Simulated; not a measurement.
**From PBEsol to G0W0: SnSe2 (1T monolayer)**

How far does one-shot GW move the PBEsol gap of SnSe2 (1T monolayer)?

Method: PBEsol, then G0W0 on it, plane waves, PAW.

## Step 1: Set-up

The cell holds 3 atoms: 1 Sn and 2 Se. Its edges and angles: a = 3.773 Å, b = 3.773 Å, c = 29.600 Å, α = 90.0°, β = 90.0°, γ = 120.0°. Vacuum lies along c.

The structure was relaxed with PBEsol-D3(BJ). The runs that relaxed it are not among those shown. The Coulomb interaction is cut off across the vacuum.

The logs state that the PAW files were generated under PBE.

## Step 2: Bands along the symmetry lines

Levels along a band path and on the mesh show where this functional puts the band edges.

This step: DFT, PBEsol, plane waves, PAW; PAW set soft_1.

Input file input.yaml:

```yaml
crystal:
  lattice:
    - [3.7734635746, 0.0, 0.0]
    - [-1.8867317873, 3.2679153158, 0.0]
    - [0.0, 0.0, 29.6]
  atoms:
    - { symbol: Sn, position: [0.0, 0.0, 0.5] }
    - { symbol: Se, position: [0.3333333333, 0.6666666667, 0.5537491914] }
    - { symbol: Se, position: [0.6666666667, 0.3333333333, 0.4462508086] }
  periodic: [true, true, false]
kpoints:
  mp_grid: { grid: [6, 6, 1] }
  band_path:
    path:
      - [0, 0, 0]
      - [0.5, 0, 0]
      - [0.3333333333333, 0.3333333333333, 0]
      - [0, 0, 0]
    npoints: 10
hamiltonian:
  xc: pbesol
  pseudopotentials: { kind: paw, paw: { folder: soft_1 }, xc_functional: pbe }
scf:
  occupations: { method: fermi_dirac, width: 0.02 }
  n_extra_bands: 5
output:
  eigenvalues: true
  write_density: true
  write_potential: true
  elf: true
  volumetric_format: npy
```

The run is started by

```console
$ dft run input.yaml --threads 8 --pin off --max-ram 17510MiB --backend cpu --events-out ev --progress --plain --runs-dir out
```

Numbers of over 12 decimals in the logs are rounded to 6 here.

The log of the run:

```text
scf.n_extra_bands = 5 over 23 filled bands (N_el = 46.0): the run solves 28 bands
Engine: dft, aarch64-unknown-linux-gnu
Pseudopotentials: kind: paw
Pseudopotential: Sn, paw, valence charge 14, recommended cutoff 420 eV (normal), soft_1/Sn.paw
Pseudopotential: Se, paw, valence charge 16, recommended cutoff 420 eV (normal), soft_1/Se.paw
Functional definition: PBEsol
  exchange = pbesol_x
  correlation = pbesol_c
Crystal: 3 atoms, lattice volume = 365.008 Å³
Basis set: ecut = 420 eV, 7167 PW (Γ)
Bands: 28, of which v1, the nominal top of the filled ones, is band 23 counted from 1 (22 counted from 0)
Symmetry: 12 space group operations
Space group: P-3m1 (ITA 164), of the structure as read, at distance tolerance 7.1e-5 Å
k-points: 7 of 36
Non-local potential: Sn, projectors of the file, l = 0: 2, l = 1: 2, l = 2: 2, l = 3: 1
Non-local potential: Se, projectors of the file, l = 0: 2, l = 1: 2, l = 2: 3, l = 3: 1
PAW form: soft (Blöchl's): semilocal exchange-correlation on the pseudo side does not see the compensation charge
PAW frozen core: Sn, regenerated for the run's functional, and the local potential with it (the file was generated under x = pbe(κ = 0.804, μ = 0.219515), c = pbe(β = 0.066725))
PAW frozen core: Se, regenerated for the run's functional, and the local potential with it (the file was generated under x = pbe(κ = 0.804, μ = 0.219515), c = pbe(β = 0.066725))
PAW one-centre angular grid: Sn, 590 points (default); XC on 64 Gauss nodes
PAW one-centre angular grid: Se, 590 points (default); XC on 64 Gauss nodes
Initial density: superposition of atomic densities (neutral atoms: chi_scale 0, normalization atom)
Initial wavefunctions: pseudopotential atomic-orbital guess
Functional: x = pbesol(κ = 0.804, μ = 0.123457), c = pbesol(β = 0.046)
iter 1 solved again at ethr=2.06e-3 eV; its pass at ethr=3.10e-3 eV (dr2=9.46e-1 eV) is discarded
SCF iter   1: F=—  HF=-16799.521709 eV  |F-HF|=—  |Δ(HF+E_count)|=         —  Δρ=1.35e-2  dr2=9.36e-1  ethr=2.06e-3  ⟨swp⟩=1.1  Hψ=1571  notcnv=0
preconditioner: auto → Resta (q_TF=auto, 1.932 Å⁻¹)  ε∞=1.4  [insulator: Δε(μ)=1.062 eV  Ē_g=15.657 eV  σ=0.020 eV  W_gap=1.00  n_scr=24 (ndim 8)  ℏωp=9.9 eV  f_vac=0.764  D(μ)=0.00/eV (n_scr^D=0)  ε∞_Penn≈1.4  vacuum switching on, ρ_ref=1.8e-2 e/Å³]
SCF iter   2: F=—  HF=-16799.252546 eV  |F-HF|=—  |Δ(HF+E_count)|=   2.69e-1  Δρ=5.69e-3  dr2=1.25e-1  ethr=2.04e-3  ⟨swp⟩=4.3  Hψ=390  notcnv=0
SCF iter   3: F=—  HF=-16799.235878 eV  |F-HF|=—  |Δ(HF+E_count)|=   1.67e-2  Δρ=2.93e-3  dr2=3.10e-2  ethr=2.72e-4  ⟨swp⟩=3.4  Hψ=390  notcnv=0  defer=6
SCF iter   4: F=—  HF=-16799.231526 eV  |F-HF|=—  |Δ(HF+E_count)|=   4.35e-3  Δρ=8.27e-4  dr2=2.25e-3  ethr=6.73e-5  ⟨swp⟩=3.0  Hψ=307  notcnv=0  defer=6
SCF iter   5: F=—  HF=-16799.231456 eV  |F-HF|=—  |Δ(HF+E_count)|=   6.92e-5  Δρ=1.42e-4  dr2=4.10e-5  ethr=4.89e-6  ⟨swp⟩=3.0  Hψ=333  notcnv=0  defer=6
SCF iter   6: F=—  HF=-16799.231443 eV  |F-HF|=—  |Δ(HF+E_count)|=   1.37e-5  Δρ=4.58e-5  dr2=7.21e-6  ethr=8.92e-8  ⟨swp⟩=3.1  Hψ=420  notcnv=0  defer=6
SCF iter   7: F=—  HF=-16799.231442 eV  |F-HF|=—  |Δ(HF+E_count)|=   3.53e-7  Δρ=1.23e-5  dr2=2.72e-7  ethr=1.57e-8  ⟨swp⟩=3.0  Hψ=342  notcnv=0  defer=6
SCF iter   8: F=-16799.231443 eV  HF=-16799.231443 eV  |F-HF|=1.83e-8  |Δ(HF+E_count)|=   2.73e-7  Δρ=2.00e-6  dr2=7.70e-9  ethr=2.17e-10  ⟨swp⟩=12.0  Hψ=776  notcnv=0
SCF 1 converged in 8 iterations: F = -16799.231443 eV  dr2 = 7.70e-9
  greatest PAW one-centre occupation: 1.000 electrons in one spin orbital (limit 2), on the Se atom at site 2 (counted from 0), in its partial waves of l = 2
NSCF: frozen V_eff on 31 k-points
WARN: The output density's exchange-correlation potential varies sharply where the density is thin. Do not read a vacuum level from v_tot or v_xc, or from such a field of the output density. On a cell that repeats whose density bears no net charge and no dipole along the vacuum's axis use v_es (v_loc + v_h of the components); under efield.dipole_correction with no amplitude use v_es + v_field, which holds any externa [...]
SCF converged after 8 iterations
Free energy (F): -16799.231443 eV
Harris-Foulkes:  -16799.231443 eV  (|F-HF|=1.83e-8)
Internal energy: -16799.231443 eV  (E = F + TS)
E sigma→0 (E₀):  -16799.231443 eV
Fermi energy:    -5.551251 eV
--- Per-component energies (eV) ---
  E_band       = -1500.662733
  E_kinetic    = 390.982551
  E_local      = -96015.222852  (includes V_loc(G=0)·N_el)
  E_nonlocal   = -558.427169
  E_hartree    = 47823.914307
  E_xc         = -293.266165
  E_vxc        = -260.405936  (∫ρ·V_xc dr)
  E_paw        = -8470.758536  (= ΣΔE_a)
  E_vpaw       = -705.416681  (= ΣTr[D̂ρ^β])
  E_aug_tail   = -0.000481  (compensation charges beyond the density's cutoff)
  E_ewald      = 40321.245159
  E_core_change = 2.301743  (= ΣΔE_core)
  E_smearing   = -0.000000  (= −TS)
  E_closure    = 0.000000  (closes the sum)
  Σ components = -16799.231443   (vs F -16799.231443, Δ=0.00e0)
--- Band table (eV; the first three rows and the last of 7) ---
  k-point 0: bands = [... 19 lower, -6.3909, -6.3909, -5.9796, -5.9796, -4.2257, -2.8325, -1.2696, -1.2696, ... 1 higher]
  k-point 1: bands = [... 19 lower, -7.2801, -7.0882, -7.0074, -5.9280, -3.5782, -2.0587, -0.9297 (-0.9298°), -0.6963, ... 1 higher]
  k-point 2: bands = [... 19 lower, -8.3631, -7.9109, -6.7831, -6.1633, -4.6442, -1.7765, -0.6298, -0.1618, ... 1 higher]
  k-point 6: bands = [... 19 lower, -9.7811, -9.4107, -6.9066, -6.9066, -4.1227, -0.7468, -0.7468, 0.7409, ... 1 higher]
  ° read free of the cell's end (the report's vacuum.weakly_bound_levels)
```

Elapsed: 2.2 s, on 8 threads of Arm Neoverse V1, shared host; peak memory 0.73 GiB; 14 s of CPU time.

Numbers from this step:

| Item | Value |
| --- | --- |
| filled bands | 23 |
| gap | 0.7202 eV |
| valence top at | k = (0.100, 0.000, 0.000) |
| conduction bottom at | M |
| least direct gap | 1.108 eV |
| cell height | 29.60 Å |
| thickness between outer atoms | 3.182 Å |
| ionisation potential (top face) | 5.909 eV |
| electron affinity (top face) | 5.189 eV |

Over mesh and path the gap is 0.720 eV, from k = (0.100, 0.000, 0.000) to k = (0.500, 0.000, 0.000). The least direct gap found is 1.108 eV, at k = (0.500, 0.000, 0.000). On the 6×6×1 mesh alone the same run gives 0.739 eV, so that mesh misses an edge of PBEsol: 0.739 − 0.720 = +0.019 eV. The program's warnings for this run: xc potential rough in thin density.

The electronic bands at the labelled points (eV, zero at the top of the highest nominally filled band):

| point | band 20 | band 21 | band 22 | band 23 | band 24 | band 25 | band 26 | band 27 |
| --- | --- | --- | --- | --- | --- | --- | --- | --- |
| Γ | -0.48 | -0.48 | -0.07 | -0.07 | 1.68 | 3.08 | 4.64 | 4.64 |
| halfway | -2.05 | -1.63 | -0.99 | -0.12 | 1.86 | 4.09 | 5.45 | 5.58 |
| M | -2.51 | -2.32 | -0.86 | -0.39 | 0.72 | 4.00 | 5.25 | 5.43 |
| halfway | -3.25 | -2.74 | -1.01 | -0.83 | 1.54 | 5.03 | 5.19 | 5.69 |
| K | -3.87 | -3.50 | -1.00 | -1.00 | 1.79 | 5.16 | 5.16 | 6.65 |
| halfway | -2.98 | -1.59 | -1.05 | -0.59 | 2.25 | 4.68 | 5.07 | 5.62 |
| Γ | -0.48 | -0.48 | -0.07 | -0.07 | 1.68 | 3.08 | 4.64 | 4.64 |

ELF in the ca plane at fractional y = 0.000, with atoms of Sn within 0.2 Å of it. It is the smooth field of the valence electrons, not physical close to the nuclei.

Values, 6 rows by 16 columns, each cell a mean:
```
0.00 0.00 0.00 0.00 0.00 0.01 0.05 0.21 0.13 0.17 0.18 0.04 0.01 0.00 0.00 0.00
0.00 0.00 0.00 0.00 0.00 0.08 0.37 0.49 0.29 0.33 0.50 0.31 0.05 0.00 0.00 0.00
0.00 0.00 0.00 0.00 0.01 0.23 0.66 0.68 0.30 0.39 0.70 0.61 0.15 0.01 0.00 0.00
0.00 0.00 0.00 0.00 0.01 0.19 0.61 0.65 0.31 0.39 0.67 0.55 0.12 0.01 0.00 0.00
0.00 0.00 0.00 0.00 0.00 0.05 0.23 0.38 0.25 0.28 0.37 0.19 0.03 0.00 0.00 0.00
0.00 0.00 0.00 0.00 0.00 0.01 0.03 0.19 0.09 0.14 0.15 0.02 0.00 0.00 0.00 0.00
```
Columns run along c (16.0 Å, from fractional 0.20 to 0.74 of the cell), rows up along a (3.8 Å). Atoms in or near the plane, at fractional coordinates: Sn at (0.50, 0.00).

Valence density in the ca plane at fractional y = 0.000, with atoms of Sn within 0.2 Å of it. It is the smooth field of the valence electrons, not physical close to the nuclei.

Ten steps, logarithmic in the rise over the least value, from '0' (0 e/Å³) to '9' (11 e/Å³), each cell a mean:
```
00000000000000000000125898521000000000000000
00000000000000000001123666321100000000000000
00000000000000000012222333222110000000000000
00000000000000000122222212222211000000000000
00000000000000000122322111223221000000000000
00000000000000000122222111222221000000000000
00000000000000000112222222222211000000000000
00000000000000000011223454321110000000000000
00000000000000000001125787421100000000000000
00000000000000000000126999621000000000000000
```
Columns run along c (16.0 Å, from fractional 0.20 to 0.74 of the cell), rows up along a (3.8 Å). Atoms in or near the plane, at fractional coordinates: Sn at (0.50, 0.00).

## Step 3: One-shot GW

G0W0 replaces the xc potential by a self-energy built once from the orbitals of the start. Levels are corrected in the window of bands that the input names, at points of the mesh.

This step: G0W0 on PBEsol, plane waves, PAW; PAW set soft_1.

input.yaml, the sections that differ from step 2:

```yaml
kpoints:
  mp_grid: { grid: [6, 6, 1] }
scf:
  occupations: { method: fixed }
  convergence: { dr2_threshold: 1.0e-10 }
gw:
  n_empty_bands: 538
  ecut_chi: 75.0
  qp_bands: [v2, c2]
  qp_kpoints: band_edges
  screening: { model: contour_deformation }
# crystal, hamiltonian: as in step 2
# output: removed
```

The log of the run:

```text
[...]
Crystal: 3 atoms, lattice volume = 365.008 Å³
Basis set: ecut = 420 eV, 7167 PW (Γ)
Bands: 28, of which v1, the nominal top of the filled ones, is band 23 counted from 1 (22 counted from 0)
Symmetry: 12 space group operations
[...]
k-points: 7 of 36
[...]
SCF iter  10: F=-16799.231443 eV  HF=-16799.231443 eV  |F-HF|=2.55e-11  |Δ(HF+E_count)|=  3.49e-10  Δρ=1.02e-7  dr2=3.67e-11  ethr=1.00e-12  ⟨swp⟩=20.7  Hψ=1201  notcnv=0
SCF 1 converged in 10 iterations: F = -16799.231443 eV  dr2 = 3.67e-11
[...]
NSCF: frozen V_eff on 7 k-points
G₀W₀ screening: q 1/7
[... further progress lines ...]
SCF converged after 10 iterations
Free energy (F): -16799.231443 eV
[...]
Internal energy: -16799.231443 eV  (E = F + TS)
E sigma→0 (E₀):  -16799.231443 eV
Fermi energy:    -5.927995 eV
[...]
--- Band table (eV; the first three rows and the last of 7) ---
  k-point 0: bands = [... 19 lower, -6.3909, -6.3909, -5.9796, -5.9796, -4.2257, -2.8325, -1.2697, -1.2697, ... 1 higher]
  k-point 1: bands = [... 19 lower, -7.2801, -7.0883, -7.0074, -5.9280, -3.5782, -2.0587, -0.9298 (-0.9298°), -0.6963, ... 1 higher]
  k-point 2: bands = [... 19 lower, -8.3631, -7.9109, -6.7831, -6.1634, -4.6442, -1.7765, -0.6298, -0.1618, ... 1 higher]
  k-point 6: bands = [... 19 lower, -9.7811, -9.4108, -6.9066, -6.9066, -4.1227, -0.7469, -0.7469, 0.7409, ... 1 higher]
  ° read free of the cell's end (the report's vacuum.weakly_bound_levels)
--- G₀W₀: contour deformation, 7 samples at zero and on the imaginary axis and 3 off it, 36 q-points, 538 empty bands' worth ---
  eigenvalues of the whole cell's RPA ε∞ on this k-mesh (on a slab, of 1 + 4πα/V) = 1.1711, 3.3726, 3.3726; static W/v taken at q = 0 is 0.503385
  gw.qp_kpoints: band_edges: 6 of 7 stored k-points solved, in 1 pass; an edge of the gap read off the rows below is read off those points alone
    valence top: of the k-points left out ik 5 came nearest to being solved in a further pass, in band 23 (counted from 1, as in the quasiparticle table): it holds the edge there only if its correction is more favourable than any solved in that band by at least 0.628 eV; those differ by 0.103 eV
    conduction bottom: of the k-points left out ik 5 came nearest to being solved in a further pass, in band 24 (counted from 1, as in the quasiparticle table): it holds the edge there only if its correction is more favourable than any solved in that band by at least 0.944 eV; those differ by 0.106 eV
    ik  band        ε_KS         Σx   Σc(E_QP)       V_xc       Z   E_QP_lin       E_QP  E_QP is
     0    22     -5.9796   -17.6230     1.4746   -15.7319  0.7179    -6.4026    -6.3961  root
     0    23     -5.9796   -17.6230     1.4746   -15.7319  0.7179    -6.4026    -6.3961  root
     0    24     -4.2257   -11.1161    -2.9147   -14.6561  0.7569    -3.5872    -3.6004  root
     0    25     -2.8325    -8.3155    -3.7246   -12.6783  0.7656    -2.1807    -2.1944  root
     1    22     -7.0074   -16.4757     2.0202   -13.9171  0.6989    -7.5631    -7.5459  root
     1    23     -5.9280   -17.5856     1.4916   -15.6658  0.7190    -6.3626    -6.3561  root
     1    24     -3.5782   -11.7257    -3.1975   -15.5770  0.7301    -2.9093    -2.9245  root
     1    25     -2.0587    -7.8939    -3.6849   -12.1722  0.7689    -1.4527    -1.4654  root
     2    22     -6.7831   -16.9624     2.0063   -14.4133  0.7029    -7.3408    -7.3259  root
     2    23     -6.1634   -17.4824     1.6026   -15.4303  0.7141    -6.6212    -6.6129  root
     2    24     -4.6442   -10.6444    -2.9817   -14.2152  0.7445    -4.0444    -4.0552  root
     2    25     -1.7765    -7.9612    -3.7668   -12.3280  0.7595    -1.1662    -1.1767  root
     3    22     -6.7735   -16.9192     1.9335   -14.4582  0.6991    -7.3105    -7.3009  root
     3    23     -6.2969   -17.4552     1.6642   -15.3339  0.7099    -6.7628    -6.7539  root
     3    24     -5.1889   -10.7168    -2.7344   -13.9990  0.7460    -4.6330    -4.6410  root
     3    25     -1.9052    -7.8185    -3.7783   -12.1870  0.7688    -1.2997    -1.3150  root
     4    22     -6.9578   -16.5323     1.7751   -14.2975  0.6973    -7.4291    -7.4176  root
     4    23     -6.4997   -17.0261     1.8349   -14.6716  0.7103    -7.0301    -7.0193  root
     4    24     -3.6581   -11.8590    -3.2183   -15.7277  0.7250    -2.9874    -3.0076  root
     4    25     -1.2274    -7.8091    -3.9643   -12.3763  0.7533    -0.6113    -0.6245  root
     6    22     -6.9066   -16.8874     1.9831   -14.3898  0.6953    -7.4320    -7.4211  root
     6    23     -6.9066   -16.8874     1.9831   -14.3898  0.6953    -7.4320    -7.4211  root
     6    24     -4.1227   -11.0006    -3.1065   -14.7254  0.7325    -3.4905    -3.5044  root
     6    25     -0.7469    -7.9368    -4.0030   -12.5443  0.7465    -0.1240    -0.1424  root
```

Run time: 2.4 min. Hardware: 8 threads; peak memory 5.7 GiB; 18 min of CPU time.

This step gave:

| Item | Value |
| --- | --- |
| bands summed | 561 |
| plane waves in the screening matrix | 551 |
| q-points in the mesh | 36 |
| G0W0 gap over the corrected points | 1.715 eV |
| k of the valence top | 0, 0.1667, 0 |
| k of the conduction bottom | 0, -0.5, 0 |
| starting gap on the mesh | 0.7391 eV |
| Z at the valence top | 0.7190 |
| Z at the conduction bottom | 0.7460 |
| least direct G0W0 gap over the corrected points | 2.113 eV |

Over 6 of 7 irreducible mesh points the G0W0 gap is 1.715 eV, from k = (0.000, 0.167, 0.000) to k = (0.000, -0.500, 0.000). The PBEsol gap of this run on the mesh is 0.739 eV. The two states that bound the G0W0 gap lie that far apart at the start, so the correction of the gap is 1.715 − 0.739 = +0.976 eV.

Labels follow the order of the start: v1 is the top filled band, c1 the lowest empty one; levels that stay degenerate share a row, the window can cut a multiplet, doubted levels are not marked in this list, bands outside the window were not corrected, and the list may be a part of the corrected levels. Levels before and after the correction, in eV, zero at the valence-band top of each column:

|  | conduction bottom | valence top |
| --- | --- | --- |
| Kohn-Sham | 0.74 | 0.00 |
| G0W0 | 1.72 | 0.00 |

|  | level | occupation | energy (eV) |
| --- | --- | --- | --- |
| Kohn-Sham | (0 0.167 0) v2 | 2 | -1.079 |
| Kohn-Sham | (0 0.167 0) v1 | 2 | 0.000 |
| Kohn-Sham | (0 0.167 0) c1 | 0 | 2.350 |
| Kohn-Sham | (0 0.167 0) c2 | 0 | 3.869 |
| Kohn-Sham | (0 -0.5 0) v2 | 2 | -0.845 |
| Kohn-Sham | (0 -0.5 0) v1 | 2 | -0.369 |
| Kohn-Sham | (0 -0.5 0) c1 | 0 | 0.739 |
| Kohn-Sham | (0 -0.5 0) c2 | 0 | 4.023 |
| G0W0 | (0 0.167 0) v2 | 2 | -1.190 |
| G0W0 | (0 0.167 0) v1 | 2 | 0.000 |
| G0W0 | (0 0.167 0) c1 | 0 | 3.432 |
| G0W0 | (0 0.167 0) c2 | 0 | 4.891 |
| G0W0 | (0 -0.5 0) v2 | 2 | -0.945 |
| G0W0 | (0 -0.5 0) v1 | 2 | -0.398 |
| G0W0 | (0 -0.5 0) c1 | 0 | 1.715 |
| G0W0 | (0 -0.5 0) c2 | 0 | 5.041 |

The parts of the quasiparticle energy for the two states that bound the G0W0 gap, in eV on the run's own scale (QP = start + Σx + Σc − Vxc, with Σc at the quasiparticle energy):

| edge | k | band | start | Σx | Σc | Vxc | Z | QP |
| --- | --- | --- | --- | --- | --- | --- | --- | --- |
| valence top | (0.000, 0.167, 0.000) | 23 | −5.928 | −17.586 | 1.492 | −15.666 | 0.719 | −6.356 |
| conduction bottom | (0.000, -0.500, 0.000) | 24 | −5.189 | −10.717 | −2.734 | −13.999 | 0.746 | −4.641 |

(Part 1 of 2 ends here.)

[Paths, hosts, dates, memory and timing lines, banners, echoed tables and standing remarks are left out of the program output.]

[Logs are printed without paths, hosts, clocks, repeated set-up lines and the standing remarks that a program may print on its own settings, such as how far it seeks lower states.]

[Runs of the session that timed out or met a known fault of the program may be left out.]

[Cells called generated may have been cut or substituted from an entry of the Crystallography Open Database or the Materials Project.]

[Hosts, paths, dates, database ids (printed as entryN), source tags and the programs' standing remarks are cut or masked in the printed files.]
